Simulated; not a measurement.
# Band gap of MoS2/MoS2 (multilayer of trigonal-prismatic sheets) from density functionals to GW, part 2 of 2

Wanted: a ladder of band gaps for MoS2/MoS2 (multilayer of trigonal-prismatic sheets), from density functionals to G0W0.

Density functionals, hybrids and G0W0, plane waves, PAW. Known limits of the many-body steps: finite bands, screening cutoff and k mesh; no spin-orbit coupling in G0W0; screening cutoff under 40 eV in some runs.

So far. Step 3 (PBE+SOC on the 9×9×1 mesh): Over mesh and listed points the gap is 1.207 eV, from k = Γ to k = (0.167, 0.167, 0.000). The least direct gap found is 1.700 eV, at k = (0.333, 0.333, 0.000). On the 9×9×1 mesh alone the same run gives 1.279 eV, so that mesh misses an edge of PBE+SOC: 1.279 − 1.207 = +0.072 eV. PBE+SOC against PBE: 1.207 − 1.214 = −0.007 eV, with the same mesh, set of files (read in its fully relativistic form for the spin-orbit run) and cutoff, and both edges at the same k points.

## (5) G0W0@PBE, 9×9×1 mesh, 475 empty bands, screening to 70 eV

G0W0 replaces the xc potential by a self-energy built once from the orbitals of the start. Levels are corrected in the window of bands that the input names, at points of the mesh.

This step: G0W0 on PBE, plane waves, PAW.

input.yaml reads:

```yaml
crystal:
  lattice:
    - [3.1517644627, 0.0, 0.0]
    - [-1.5758822313, 2.7295080914, 0.0]
    - [0.0, 0.0, 41.6]
  atoms:
    - { symbol: Mo, position: [0.3333333333, 0.6666666667, 0.4271354801] }
    - { symbol: S, position: [0.6666666667, 0.3333333333, 0.4647836221] }
    - { symbol: S, position: [0.6666666667, 0.3333333333, 0.3894521398] }
    - { symbol: Mo, position: [0.6666666667, 0.3333333333, 0.5728645199] }
    - { symbol: S, position: [0.3333333333, 0.6666666667, 0.6105478602] }
    - { symbol: S, position: [0.3333333333, 0.6666666667, 0.5352163779] }
  periodic: [true, true, false]
kpoints:
  mp_grid: { grid: [9, 9, 1] }
hamiltonian:
  xc: pbe
scf:
  occupations: { method: fixed }
  convergence: { dr2_threshold: 1.0e-10 }
gw:
  n_empty_bands: 475
  ecut_chi: 70.0
  qp_bands: [v2, c2]
  qp_kpoints: band_edges
  screening: { model: contour_deformation }
```

Run with:

```sh
$ dft run input.yaml --threads 3 --pin off --max-ram 92160MiB --backend cuda --events-out ev --progress --plain --runs-dir out --devices 1 --max-vram 13GiB  # rebuilt from the run's record
```

Numbers of over 12 decimals in the logs are rounded to 6 here.

What it wrote:

```text
GPUs: using 1 of 1 available (devices: 1).
[...]
GPU FFT provider: cuFFT
GPU libraries: cuBLAS 13.8.2, cuFFT 12.4.0, cuSOLVER 12.3.4
Crystal: 6 atoms, lattice volume = 357.875 Å³
Basis set: ecut = 420 eV, 6919 PW (Γ)
Bands: 32, of which v1, the nominal top of the filled ones, is band 26 counted from 1 (25 counted from 0)
Symmetry: 12 space group operations
[...]
k-points: 12 of 81
[...]
1    28     -3.2843   -13.7315    -4.0373   -18.4998  0.7328    -2.5391    -2.5533  root
[...]
11    25     -5.9816   -19.1120     0.5522   -18.6917  0.7308    -5.8500    -5.8497  root
    11    26     -5.8821   -19.3397     0.5164   -18.9793  0.7308    -5.7265    -5.7261  root
    11    27     -4.1392   -16.2177    -3.6063   -20.5855  0.7276    -3.3646    -3.3777  root
    11    28     -4.1392   -16.2177    -3.6063   -20.5855  0.7276    -3.3646    -3.3777  root
[key lines of the parts left out:]
SCF converged after 12 iterations
Free energy (F): -13525.547987 eV
Fermi energy:    -5.426601 eV
```

It took 2 min on 1 × NVIDIA H100 80GB HBM3 (shared by 6 runs) with 3 threads of AMD EPYC 7R13 (Zen 3), shared host; peak memory 2.5 GiB.

Numbers from this step:

```
bands summed                                    : 501
plane waves in the screening matrix             : 465
G0W0 gap over the corrected points              : 1.836 eV
k of the valence top                            : 0, 0, 0
k of the conduction bottom                      : 0.1111, 0.2222, 0
starting gap on the mesh                        : 1.285 eV
Z at the valence top                            : 0.7333
Z at the conduction bottom                      : 0.7367
least direct G0W0 gap over the corrected points : 2.348 eV
```

Over 11 of 12 irreducible mesh points the G0W0 gap is 1.836 eV, from k = Γ to k = (0.111, 0.222, 0.000). The PBE gap of this run on the mesh is 1.285 eV. The two states that bound the G0W0 gap lie that far apart at the start, so the correction of the gap is 1.836 − 1.285 = +0.551 eV.

## (6) The ladder

Each gap is the least one over the points named; times are wall times on shared hosts, not benchmarks. A G0W0 time includes the run's own self-consistent start. Runs with listed points see these and the mesh alone, so an edge that moves elsewhere is missed. Rows marked * are further runs, not shown as steps, whose inputs differ from the G0W0 step on the same start in the columns given; solver thresholds can differ too.

```csv
level,mesh,"files, cutoff","bands summed, screening",points,gap (eV),valence top,conduction bottom,least direct gap (eV),time
PBE,9×9×1,"soft_2 PAW, 420 eV",-,mesh and path,1.214,Γ,"(0.167, 0.167, 0.000)",1.743,10 s
PBE+SOC,9×9×1,"soft_2 PAW, 420 eV",-,mesh and listed points,1.207,Γ,"(0.167, 0.167, 0.000)",1.700,9.3 s
HSE06,9×9×1,"soft_2 PAW, 420 eV",-,mesh and listed points,1.786,Γ,"(0.333, 0.333, 0.000)",2.213,27 s
G0W0@PBE*,9×9×1,"soft_2 PAW, 420 eV","216, 38 eV",11 of 12 irreducible mesh points,1.793,Γ,"(0.111, 0.222, 0.000)",2.365,55 s
G0W0@PBE,9×9×1,"soft_2 PAW, 420 eV","501, 70 eV",11 of 12 irreducible mesh points,1.836,Γ,"(0.111, 0.222, 0.000)",2.348,2 min
```

## (7) Outcome

| Quantity | Value |
| --- | --- |
| PBE, over mesh and path | 1.214 eV |
| PBE+SOC, over mesh and listed points | 1.207 eV |
| HSE06, over mesh and listed points | 1.786 eV |
| G0W0@PBE (501 bands, 9×9×1), over 11 of 12 irreducible mesh points | 1.836 eV |
| known limits | finite bands, screening cutoff and k mesh; no spin-orbit coupling in G0W0; screening cutoff under 40 eV in some runs |

In words: The rows run from 1.207 eV (PBE+SOC) to 1.836 eV (G0W0@PBE (501 bands, 9×9×1)). They differ in bands and screening cutoff of G0W0 and the points over which the gap was sought as well as in level, so only pairs that share these are like for like. PBE+SOC against PBE: 1.207 − 1.214 = −0.007 eV, with the same mesh, set of files (read in its fully relativistic form for the spin-orbit run) and cutoff, and both edges at the same k points. The spin-orbit run sees mesh and listed points alone, so its gap is an upper bound: the coupling can move an edge off these points, and the change over the zone, its sign included where it is small, is not known. G0W0@PBE (501 bands, 9×9×1) moves the gap of its own start on the mesh by 1.836 − 1.285 = +0.551 eV, between the same two levels. Over mesh and path, PBE puts the conduction bottom at k = (0.167, 0.167, 0.000), where no G0W0 correction was computed. The G0W0 gap over the whole zone is therefore not known from this run; at its settings it can only be equal to or under the 1.836 eV found, and no correction is carried over from another point. For the start itself the gap is 1.214 eV over mesh and path and 1.285 eV on the mesh of the G0W0 run. What spin-orbit coupling does to the G0W0 levels was not computed, so no sum with the G0W0 gap is formed. For G0W0@PBE: from 216 bands and 38 eV to 501 bands and 70 eV the gap moves by 1.836 − 1.793 = +0.043 eV; bands and screening cutoff rise together, so their parts are not told apart. Two runs can't test a law of convergence, so the limit is not known. The G0W0 runs are scalar-relativistic. No pair of G0W0 runs that differ in the mesh alone is shown (9×9×1 is a supercell whose nearest images lie 28 Å apart), so the error from the mesh is not known here. G0W0 is shown with one set of atomic data (soft_2 PAW), so the error from the files is not known here. A screening cutoff under 40 eV is crude: G0W0@PBE with 216 bands at 38 eV.

[Paths, hosts, dates, memory and timing lines, banners, echoed tables and standing remarks are left out of the program output.]

[Logs are printed without paths, hosts, clocks, repeated set-up lines and the standing remarks that a program may print on its own settings, such as how far it seeks lower states.]

[Runs of the session that timed out or met a known fault of the program may be left out.]

[Cells called generated may have been cut or substituted from an entry of the Crystallography Open Database or the Materials Project.]

[Hosts, paths, dates, database ids (printed as entryN), source tags and the programs' standing remarks are cut or masked in the printed files.]
